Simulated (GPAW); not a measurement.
# Calculated records

Some values are withheld and marked by numbers in brackets.

**C/Au(110) in an electric field**

The cell holds 6 atoms: 5 Au and 1 C. Cell: a = 4.080 Å, b = 2.885 Å, c = 20.270 Å, α = 90.0°, β = 90.0°, γ = 90.0°. Vacuum lies along c.

```xyz
6
Lattice="4.0800 0.0000 0.0000 0.0000 2.8850 0.0000 0.0000 0.0000 20.2700" Properties=species:S:1:pos:R:3
Au    0.0000    0.0000    7.0000
Au    2.0400    1.4425    8.4425
Au    0.0000    0.0000   10.0009
Au    2.0400    1.4425   11.5301
Au    0.0000    0.0000   13.8650
C     2.0400    1.4425   13.5913
```

- method: GPAW, PAW setups; slab in vacuum (and 2 further levels or steps)
- program: GPAW 26.7.0
- settings of one run: mode pw, cutoff 500 eV, PBE, k mesh (8, 11), fermi-dirac smearing, smearing width 0.1 eV, nbands 160, dipole on, probe 4.8 Å
- cost: 9 runs, 2.2 h in all on 1 thread of Arm Neoverse V1, shared host (the runs of this entry)
- notes: The in-plane lattice was kept as typed, which isn’t the functional’s own and leaves some strain; spin-orbit coupling and temperature are left out.
- work function, upper and lower face: 5.586 and 5.124 eV
- dipole along the normal: -0.0303 e Å
- induced dipole per field: [1]
- out-of-plane polarisability per area, α/(ε0 A): 9.37 Å

Fill in the bracketed values.

[1] induced dipole per field (C/Au(110)): 0.610 e Å per V/Å. The field induces 0.610 e Å per V/Å, a polarisable thickness α/(ε0 A) of 9.37 Å beside 6.86 Å between the outermost nuclei. A perfect conductor would give the distance between its two image planes; a dielectric of thickness t gives t(1 - 1/ε).

[Logs are printed without paths, hosts, clocks, repeated set-up lines and the standing remarks that a program may print on its own settings, such as how far it seeks lower states.]

[Hosts, paths, dates, database ids (printed as entryN), source tags and the programs' standing remarks are cut or masked in the printed files.]
